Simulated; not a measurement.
# Calculated records

Electron–phonon scattering in Pd-Au-Pd stack of (111) layers. The cell holds 3 atoms: 2 Pd and 1 Au. Cell: a = 2.776 Å, b = 2.776 Å, c = 33.222 Å, α = 90.0°, β = 90.0°, γ = 120.0°. Vacuum lies along c. The calculation used DFT PBE, scalar-relativistic, plane waves, PAW, with cutoff 420 eV, 18×18×1 k-mesh, Methfessel-Paxton occupations, smearing width 0.2 eV, 24×24×1 scattering mesh, 6×6×1 q-mesh in one of its runs. The run is PBE, q 6×6×1, k 18×18×1, scattering 24×24×1, the coupling constant λ is 0.204 and the log mean phonon energy ħω_log is 13.1 meV. The states at the Fermi level are 1.01 states/eV/spin/cell. The sheet resistance at 300 K is 66.4 Ω per square and the change between its two finest scattering meshes is λ 8 %, resistivity at 300 K 9 %. The time of that run is 40 min. It took 8 runs, 58 min in all on 4 threads of Arm Neoverse V1, shared host (the runs of this entry). On the last rung that gave a resistivity at the base settings (q 6×6×1, k 18×18×1, scattering 24×24×1), Pd-Au-Pd stack of (111) layers has λ = 0.20 and a phonon-limited sheet resistance of 66.4 Ω per square at 300 K. Values taken over the cell's volume include its vacuum. The program's warnings: symmetry narrowed by fft grid. No spin–orbit coupling, which matters for Au. The structure is a hand-built model. By the run's own test, which takes the component that moves most, the resistivity at 300 K moves by 9 % between its two finest scattering meshes, so it is not converged. In the run quoted no mode is imaginary at the wavevectors of the 6×6×1 mesh; wavevectors off that mesh are interpolated. Only scattering by harmonic phonons counts; impurities, grain boundaries and thermal expansion are left out. The structure was built by hand as an ordered model, and its stability against other phases was not tested.

[Hosts, paths, dates, database ids (printed as entryN), source tags and the programs' standing remarks are cut or masked in the printed files.]
